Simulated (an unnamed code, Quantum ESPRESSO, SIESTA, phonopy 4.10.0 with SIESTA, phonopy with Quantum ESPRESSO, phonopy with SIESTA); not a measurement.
# LiCdBr3 (Pm-3m): modes at Γ in several programs, part 2 of 2

Aim: the zone-centre modes of LiCdBr3 (Pm-3m) from the forces on displaced atoms, in more than one program.

Quantum ESPRESSO 7.5; DFT LDA, scalar-relativistic, plane waves, JTH PAW pseudopotentials (first level; the others are named where they enter).

So far. Step 2 (A first look): A gap of 0.24 eV on this mesh is too small to trust, so smearing is kept; the start stands at -4.3 GPa. Step 5 (Force constants by phonopy, Quantum ESPRESSO LDA (own …): The lowest optical mode at Γ is imaginary, 175i cm⁻¹.

The structure was built from a prototype and need not be the compound's stable phase.

### 6. The level's own cell, SIESTA LDA DZP

A level has its own equilibrium cell, which is sought here; levels that aren't relaxed below take the first one's cell. Strictly confined atomic orbitals (DZP) keep the basis small; forces then carry an error of the basis and a ripple from the real-space grid.

This step: DFT LDA, numerical atomic orbitals (DZP), PseudoDojo norm-conserving pseudopotentials converted to PSML (SIESTA 5.4.2).

relax.py

```python
import os
import numpy as np
from ase.io import read, write
from ase.units import Rydberg
from ase.calculators.siesta import Siesta
from ase.calculators.siesta.parameters import Species
from ase.constraints import FixSymmetry
from ase.optimize import BFGS
from ase.filters import FrechetCellFilter

def calculator(label):
    return Siesta(label='siesta', directory=label, command='mpirun -n 4 siesta < PREFIX.fdf > PREFIX.out', xc='PW92', basis_set='DZP',
                  energy_shift=0.002 * Rydberg, mesh_cutoff=800 * Rydberg, spin='non-polarized', pseudo_path=os.path.abspath('pseudo'), symlink_pseudos=True,
                  species=[Species(symbol=e, basis_set='DZP', pseudopotential=e + '.psml') for e in ['Li', 'Cd', 'Br']],
                  fdf_arguments={'kgrid.MonkhorstPack': ['6 0 0 0.0', '0 6 0 0.0', '0 0 6 0.0'], 'SCF.DM.Tolerance': 1e-6, 'MaxSCFIterations': 200, 'SCF.MustConverge': True,
                                 'ElectronicTemperature': '0.1 eV', 'SCF.Mixer.Weight': 0.2, 'SCF.Mixer.History': 8, 'Diag.ParallelOverK': True, 'PAO.Polarization.NonPerturbative': True,
                                 'Grid.CellSampling': ['0.5 0.5 0.0', '0.5 0.0 0.5', '0.0 0.5 0.5']})

atoms = read('POSCAR')
atoms.set_constraint(FixSymmetry(atoms, symprec=1e-3))
atoms.calc = calculator('relax')
opt = BFGS(FrechetCellFilter(atoms), trajectory='relax.traj')
if not opt.run(fmax=0.002, steps=80):
    raise RuntimeError('relaxation not converged')
print('cell', atoms.cell.cellpar().round(4), 'volume per atom', round(atoms.get_volume() / len(atoms), 4))
```

POSCAR

```
Li Cd Br
 1.0000000000000000
     5.3240498999999994    0.0000000000000000    0.0000000000000000
     0.0000000000000000    5.3240498999999994    0.0000000000000000
     0.0000000000000000    0.0000000000000000    5.3240498999999994
 Li  Cd  Br 
   1   1   3
Direct
  0.0000000000000000  0.0000000000000000  0.0000000000000000
  0.5000000000000000  0.5000000000000000  0.5000000000000000
  0.5000000000000000  0.5000000000000000  0.0000000000000000
  0.5000000000000000  0.0000000000000000  0.5000000000000000
  0.0000000000000000  0.5000000000000000  0.5000000000000000
```

Run with:

```console
python relax.py
```

The log of the run:

```text
[clock times left out]
Step          Energy          fmax
BFGS:    0    -6254.803934        0.049929
BFGS:    1    -6254.804036        0.046965
BFGS:    2    -6254.804829        0.000999
cell [ 5.3369  5.3369  5.3369 90.     90.     90.    ] volume per atom 30.4009
```

Step by step:

```
step  energy less that of the first step (eV)  volume (Å³)
   1                                   0.0000       150.91
   2                                  -0.0001       150.98
   3                                  -0.0009       152.00
```

```
conventional cell, symmetrised  before  after  change
                         a (Å)   5.324  5.337  +0.2 %
                         b (Å)   5.324  5.337  +0.2 %
                         c (Å)   5.324  5.337  +0.2 %
              volume (Å³/atom)   30.18  30.40  +0.7 %
```

The relaxed structure:

```
Li Cd Br
1.0
     5.33686    0.00000    0.00000
     0.00000    5.33686    0.00000
     0.00000    0.00000    5.33686
Li Cd Br
1 1 3
Direct
  0.00000 0.00000 0.00000
  0.50000 0.50000 0.50000
  0.50000 0.50000 0.00000
  0.50000 0.00000 0.50000
  0.00000 0.50000 0.50000
```

Worked out from the results:

```yaml
volume_per_atom: 30.40 Å³
```

Its volume is 0.7 % above that of the first level.

### 7. Displaced cells, SIESTA LDA DZP (own cell)

forces.py

```python
import os
import numpy as np
from ase.io import read, write
from ase.units import Rydberg
from ase.calculators.siesta import Siesta
from ase.calculators.siesta.parameters import Species
from glob import glob

def calculator(label):
    return Siesta(label='siesta', directory=label, command='mpirun -n 4 siesta < PREFIX.fdf > PREFIX.out', xc='PW92', basis_set='DZP',
                  energy_shift=0.002 * Rydberg, mesh_cutoff=800 * Rydberg, spin='non-polarized', pseudo_path=os.path.abspath('pseudo'), symlink_pseudos=True,
                  species=[Species(symbol=e, basis_set='DZP', pseudopotential=e + '.psml') for e in ['Li', 'Cd', 'Br']],
                  fdf_arguments={'kgrid.MonkhorstPack': ['6 0 0 0.0', '0 6 0 0.0', '0 0 6 0.0'], 'SCF.DM.Tolerance': 1e-6, 'MaxSCFIterations': 200, 'SCF.MustConverge': True,
                                 'ElectronicTemperature': '0.1 eV', 'SCF.Mixer.Weight': 0.2, 'SCF.Mixer.History': 8, 'Diag.ParallelOverK': True, 'PAO.Polarization.NonPerturbative': True,
                                 'Grid.CellSampling': ['0.5 0.5 0.0', '0.5 0.0 0.5', '0.0 0.5 0.5']})

forces = []
for name in sorted(glob('POSCAR-*')):
    atoms = read(name, format='vasp')
    atoms.calc = calculator(name.replace('POSCAR', 'disp'))
    forces.append(atoms.get_forces())
    print(name, 'energy', round(atoms.get_potential_energy(), 6), 'eV  largest force', round(float(abs(forces[-1]).max()), 5), 'eV/A', flush=True)
np.save('forces.npy', np.array(forces))
```

POSCAR

```
Li Cd Br
 1.0000000000000000
     5.3368570999999978    0.0000000000000000    0.0000000000000000
     0.0000000000000000    5.3368570999999978    0.0000000000000000
     0.0000000000000000    0.0000000000000000    5.3368570999999978
 Li  Cd  Br 
   1   1   3
Direct
  0.0000000000000000  0.0000000000000000  0.0000000000000000
  0.5000000000000000  0.5000000000000000  0.5000000000000000
  0.5000000000000000  0.5000000000000000  0.0000000000000000
  0.5000000000000000  0.0000000000000000  0.5000000000000000
  0.0000000000000000  0.5000000000000000  0.5000000000000000
```

displace.py

```python
import phonopy
from phonopy.interface.calculator import read_crystal_structure, write_supercells_with_displacements

cell, info = read_crystal_structure('POSCAR', interface_mode='vasp')
ph = phonopy.Phonopy(cell, supercell_matrix=[1, 1, 1], primitive_matrix='P')
ph.generate_displacements(distance=0.01)
write_supercells_with_displacements('vasp', ph.supercell, ph.supercells_with_displacements)
ph.save('phonopy_disp.yaml')
print(len(ph.supercells_with_displacements), 'displaced supercells of', len(ph.supercell), 'atoms')
```

Run with:

```console
python displace.py
python forces.py
```

The log of the run:

```text
POSCAR-001 energy -6254.802128 eV  largest force 0.00705 eV/A
POSCAR-002 energy -6254.801866 eV  largest force 0.05944 eV/A
POSCAR-003 energy -6254.801894 eV  largest force 0.05865 eV/A
```

Worked out from the results:

- net force left over, by displaced cell: 0, 2.00e-5, 1.00e-5 eV/Å

The largest force components lie between 0.0070 and 0.059 eV/Å.

### 8. Force constants by phonopy, SIESTA LDA DZP (own cell)

phonons.py

```python
import numpy as np
import phonopy

ph = phonopy.load('phonopy_disp.yaml', produce_fc=False, is_nac=False)
f = np.load('forces.npy')
ph.forces = f - f.mean(axis=1, keepdims=True)
ph.produce_force_constants()
ph.symmetrize_force_constants()
ph.run_qpoints([[0, 0, 0]])
print('THz', np.round(ph.qpoints.frequencies[0], 3))
ph.set_irreps([0, 0, 0], degeneracy_tolerance=0.05)
ph.show_irreps()
```

Run with:

```console
python phonons.py
```

The log of the run:

```text
THz [-5.141 -5.141 -5.141 -1.13  -1.13  -1.13  -0.    -0.     0.     1.064
  1.064  1.064  5.976  5.976  5.976]

-------------------------------
  Irreducible representations
-------------------------------
q-point: [0. 0. 0.]
Point group: m-3m
Point group at q-point: m-3m

Original rotation matrices:

     1         2         3         4         5         6
 --------  --------  --------  --------  --------  --------
  1  0  0  -1  0  0   0 -1  0   0  1  0  -1  0  0   1  0  0
  0  1  0   0 -1  0   1  0  0  -1  0  0   0 -1  0   0  1  0
  0  0  1   0  0 -1   0  0  1   0  0 -1   0  0  1   0  0 -1

     7         8         9        10        11        12
 --------  --------  --------  --------  --------  --------
  0  1  0   0 -1  0   1  0  0  -1  0  0   0 -1  0   0  1  0
 -1  0  0   1  0  0   0 -1  0   0  1  0  -1  0  0   1  0  0
  0  0  1   0  0 -1   0  0 -1   0  0  1   0  0 -1   0  0  1

    13        14        15        16        17        18
 --------  --------  --------  --------  --------  --------
 -1  0  0   1  0  0   0  1  0   0 -1  0   0  0  1   0  0 -1
  0  1  0   0 -1  0   1  0  0  -1  0  0   1  0  0  -1  0  0
  0  0 -1   0  0  1   0  0 -1   0  0  1   0  1  0   0 -1  0

    19        20        21        22        23        24
 --------  --------  --------  --------  --------  --------
  0  0  1   0  0 -1   0  0  1   0  0 -1   0  0  1   0  0 -1
  0 -1  0   0  1  0  -1  0  0   1  0  0   0  1  0   0 -1  0
  1  0  0  -1  0  0   0 -1  0   0  1  0  -1  0  0   1  0  0

    25        26        27        28        29        30
 --------  --------  --------  --------  --------  --------
  0  0 -1   0  0  1   0  0 -1   0  0  1   0  0 -1   0  0  1
  1  0  0  -1  0  0   0 -1  0   0  1  0  -1  0  0   1  0  0
  0 -1  0   0  1  0  -1  0  0   1  0  0   0  1  0   0 -1  0

    31        32        33        34        35        36
 --------  --------  --------  --------  --------  --------
  0  0 -1   0  0  1   0  1  0   0 -1  0   1  0  0  -1  0  0
[...]
37        38        39        40        41        42
 --------  --------  --------  --------  --------  --------
[...]
43        44        45        46        47        48
 --------  --------  --------  --------  --------  --------
[...]
Transformation matrix:

 1.000  0.000  0.000
 0.000  1.000  0.000
 0.000  0.000  1.000

Rotation matrices after transformation matrix:

     E         i        C4        S4       C4^2       sgh
 --------  --------  --------  --------  --------  --------
[...]
C4        S4       C4^2       sgh       C2        sgd
 --------  --------  --------  --------  --------  --------
[...]
C4^2       sgh       C2        sgd       C3        S6
 --------  --------  --------  --------  --------  --------
[...]
C2        sgd       C3        S6        C4        S4
 --------  --------  --------  --------  --------  --------
[...]
C3        S6        C2        sgd       C3        S6
 --------  --------  --------  --------  --------  --------
[...]
C4        S4        C3        S6        C4        S4
 --------  --------  --------  --------  --------  --------
[...]
0  1  0   0 -1  0   0  0  1   0  0 -1   0  0  1   0  0 -1
  1  0  0  -1  0  0   1  0  0  -1  0  0   0 -1  0   0  1  0

    C3        S6        C2        sgd       C3        S6
 --------  --------  --------  --------  --------  --------
  0 -1  0   0  1  0  -1  0  0   1  0  0   0 -1  0   0  1  0
  0  0  1   0  0 -1   0  0  1   0  0 -1   0  0 -1   0  0  1
 -1  0  0   1  0  0   0  1  0   0 -1  0   1  0  0  -1  0  0

    C2        sgd       C3        S6        C4        S4
 --------  --------  --------  --------  --------  --------
 -1  0  0   1  0  0   0  1  0   0 -1  0   1  0  0  -1  0  0
  0  0 -1   0  0  1   0  0 -1   0  0  1   0  0 -1   0  0  1
  0 -1  0   0  1  0  -1  0  0   1  0  0   0  1  0   0 -1  0

Character table:

  1 (  -5.141): T1u
    ( 3,   0.0) ( 3, 180.0) ( 1,   0.0) ( 1, 180.0) ( 1, 180.0) ( 1,   0.0)
    ( 1,   0.0) ( 1, 180.0) ( 1, 180.0) ( 1,   0.0) ( 1, 180.0) ( 1,   0.0)
    ( 1, 180.0) ( 1,   0.0) ( 1, 180.0) ( 1,   0.0) ( 0,   0.0) ( 0,   0.0)
    ( 1, 180.0) ( 1,   0.0) ( 0,   0.0) ( 0,   0.0) ( 1,   0.0) ( 1, 180.0)
    ( 0,   0.0) ( 0,   0.0) ( 1, 180.0) ( 1,   0.0) ( 0,   0.0) ( 0,   0.0)
    ( 1,   0.0) ( 1, 180.0) ( 0,   0.0) ( 0,   0.0) ( 1,   0.0) ( 1, 180.0)
    ( 0,   0.0) ( 0,   0.0) ( 1, 180.0) ( 1,   0.0) ( 0,   0.0) ( 0,   0.0)
    ( 1, 180.0) ( 1,   0.0) ( 0,   0.0) ( 0,   0.0) ( 1,   0.0) ( 1, 180.0)

  4 (  -1.130): T2u
    ( 3,   0.0) ( 3, 180.0) ( 1, 180.0) ( 1,   0.0) ( 1, 180.0) ( 1,   0.0)
    ( 1, 180.0) ( 1,   0.0) ( 1, 180.0) ( 1,   0.0) ( 1,   0.0) ( 1, 180.0)
    ( 1, 180.0) ( 1,   0.0) ( 1,   0.0) ( 1, 180.0) ( 0,   0.0) ( 0,   0.0)
    ( 1,   0.0) ( 1, 180.0) ( 0,   0.0) ( 0,   0.0) ( 1, 180.0) ( 1,   0.0)
    ( 0,   0.0) ( 0,   0.0) ( 1,   0.0) ( 1, 180.0) ( 0,   0.0) ( 0,   0.0)
    ( 1, 180.0) ( 1,   0.0) ( 0,   0.0) ( 0,   0.0) ( 1, 180.0) ( 1,   0.0)
    ( 0,   0.0) ( 0,   0.0) ( 1,   0.0) ( 1, 180.0) ( 0,   0.0) ( 0,   0.0)
    ( 1,   0.0) ( 1, 180.0) ( 0,   0.0) ( 0,   0.0) ( 1, 180.0) ( 1,   0.0)

  7 (  -0.000): T1u
[...]
10 (   1.064): T1u
[...]
13 (   5.976): T1u
    ( 3,   0.0) ( 3, 180.0) ( 1,   0.0) ( 1, 180.0) ( 1, 180.0) ( 1,   0.0)
    ( 1,   0.0) ( 1, 180.0) ( 1, 180.0) ( 1,   0.0) ( 1, 180.0) ( 1,   0.0)
    ( 1, 180.0) ( 1,   0.0) ( 1, 180.0) ( 1,   0.0) ( 0,   0.0) ( 0,   0.0)
    ( 1, 180.0) ( 1,   0.0) ( 0,   0.0) ( 0,   0.0) ( 1,   0.0) ( 1, 180.0)
    ( 0,   0.0) ( 0,   0.0) ( 1, 180.0) ( 1,   0.0) ( 0,   0.0) ( 0,   0.0)
    ( 1,   0.0) ( 1, 180.0) ( 0,   0.0) ( 0,   0.0) ( 1,   0.0) ( 1, 180.0)
    ( 0,   0.0) ( 0,   0.0) ( 1, 180.0) ( 1,   0.0) ( 0,   0.0) ( 0,   0.0)
    ( 1, 180.0) ( 1,   0.0) ( 0,   0.0) ( 0,   0.0) ( 1,   0.0) ( 1, 180.0)
```

Numbers from this step:

* highest optical zone-centre mode (no LO-TO term): 199.3 cm⁻¹
* lowest optical zone-centre mode: -171.5 cm⁻¹

No LO-TO term; unit eigenvectors of the mass-weighted matrix. Modes at Γ, with each element's share of the kinetic energy (negative means imaginary):

```
mode  frequency (cm⁻¹)  symmetry  Li %  Cd %  Br %
   1            -171.5       T1u    94     0     6
   2            -171.5       T1u    94     0     6
   3            -171.5       T1u    94     0     6
   4             -37.7       T2u     0     0   100
   5             -37.7       T2u     0     0   100
   6             -37.7       T2u     0     0   100
   7               0.0       T1u     2    31    67
   8               0.0       T1u     2    31    67
   9               0.0       T1u     2    31    67
  10              35.5       T1u     4    42    54
  11              35.5       T1u     4    42    54
  12              35.5       T1u     4    42    54
  13             199.3       T1u     0    27    73
  14             199.3       T1u     0    27    73
  15             199.3       T1u     0    27    73
```

The highest optical mode goes from 191 cm⁻¹ in the first level to 199 cm⁻¹, in a cell 0.7 % larger.

### 9. The two compared: Quantum ESPRESSO LDA JTH PAW 50 (own cell) and SIESTA LDA DZP (own cell)

Both runs label their modes, so like is set beside like.

Numbers from this step:

* root-mean-square difference: 4.5 cm⁻¹
* largest difference: 7.97 cm⁻¹

Optical modes, paired by symmetry label. Frequencies side by side, by row:

```
q (reciprocal lattice)  mode  Quantum ESPRESSO LDA JTH PAW 50 (own cell) (cm⁻¹)  SIESTA LDA DZP (own cell) (cm⁻¹)
                 0 0 0     1                                             -175.2                            -171.5
                 0 0 0     2                                             -175.2                            -171.5
                 0 0 0     3                                             -175.2                            -171.5
                 0 0 0     4                                             -38.93                             -37.7
                 0 0 0     5                                             -38.93                             -37.7
                 0 0 0     6                                             -38.93                             -37.7
                 0 0 0    10                                              37.08                             35.48
                 0 0 0    11                                              37.08                             35.48
                 0 0 0    12                                              37.08                             35.48
                 0 0 0    13                                              191.4                             199.3
                 0 0 0    14                                              191.4                             199.3
                 0 0 0    15                                              191.4                             199.3
```

The largest difference on the solved modes is 8.0 cm⁻¹, 4.2 % of the first level's highest frequency, on a mode that goes from 191 to 199 cm⁻¹.

### 10. The ladder

Results are set side by side.

Optical modes at the zone centre, no LO-TO term. Levels:

```
                                     level  volume (Å³/atom)  highest (cm⁻¹)  median (cm⁻¹)  lowest optical (cm⁻¹)  imaginary modes
Quantum ESPRESSO LDA JTH PAW 50 (own cell)             30.18           191.4           -0.9                 -175.2                6
                 SIESTA LDA DZP (own cell)              30.4           199.3           -1.1                 -171.5                6
```

The highest mode spans 191.4 to 199.3 cm⁻¹ over the rows.

### 11. What came out

| Quantity | Value |
| --- | --- |
| space group after relaxation | Pm-3m |
| highest and lowest optical mode, Quantum ESPRESSO LDA JTH PAW 50 (own cell) | 191 and -175 cm⁻¹ |
| highest and lowest optical mode, SIESTA LDA DZP (own cell) | 199 and -172 cm⁻¹ |
| highest optical zone-centre mode (no LO-TO term) (first level) | 191.4 cm⁻¹ |

What this shows: With Quantum ESPRESSO LDA the optical modes of LiCdBr3 at the zone centre run from 175i to 191 cm⁻¹, so the structure is a saddle point at this level. Without the LO-TO term the highest polar mode is the transverse one. Each in its own relaxed cell, SIESTA LDA DZP misses Quantum ESPRESSO LDA JTH PAW 50 by 2.4 % of its highest frequency (root mean square). Imaginary modes count as negative numbers here; near zero a small change of the force constants moves a frequency far, so these shares overstate differences in soft modes and another measure could rank the levels otherwise. Every level has imaginary modes at the zone centre, so this structure is a saddle point. No LO-TO term was added to the displaced-cell results, so polar modes near Γ lack their splitting. These are harmonic frequencies at zero temperature: anharmonic shifts and linewidths and thermal expansion are left out. The unnamed code's run uses PAW files made for PBE under another functional. The structure is a hypothetical one, built on a prototype. The electrons are smeared by 0.1 eV in the forces, which acts like an electron temperature; in a metal or semimetal, modes can move by several per cent with it and with the k mesh.

[Host names and launcher messages were left out of these logs when they were recorded.]

[Logs are printed without paths, hosts, clocks, repeated set-up lines and the standing remarks that a program may print on its own settings, such as how far it seeks lower states.]

[Hosts, paths, dates, database ids (printed as entryN), source tags and the programs' standing remarks are cut or masked in the printed files.]
